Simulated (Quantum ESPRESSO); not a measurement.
# Dipole at the next field: 1T-SbSBr, 1 layer

**Set-up.** Quantum ESPRESSO 7.5, PBE, GBRV ultrasoft; sawtooth field along the normal with dipole correction, ions clamped, threshold 1e-9 Ry; cell area 13.794 Å².

| field (V/Å) | dipole (e Å a cell) |
| --- | --- |
| 0 | 0.00885 |
| 0.1 | 0.04739 |
| 0.2 | 0.08586 |

To predict: What is the dipole at 0.3 V/Å, and what electrostatic thickness 4πα/A follows from the rows?

By hand: The slope is (0.08586 − (0.00885))/0.2 = 0.3851 e Å²/V, so 4πα/A = 180.95 × 0.3851/13.794 = 5.05 Å. Linear response gives p = 0.00885 + 0.3851 × (0.3) = 0.12436 e Å; a parabola through the three rows gives 0.12426.

What the calculation gave: p = 0.12433 e Å. The line misses by 0.0 % of the induced dipole and the parabola by 0.1 %. The response is linear over this range.

**Limits.** Electrons alone respond; local and semilocal functionals tend to overscreen.

Measured cost of this study's runs, whether or not they are used above (Quantum ESPRESSO's pw.x, SCF, PBE, SbSBr, 3 atoms, k-mesh 12×12×1, cutoff 40 Ry): 4 runs, 46 to 53 s each, on 4 MPI ranks of AMD EPYC 9R14 (Zen 4), shared host.
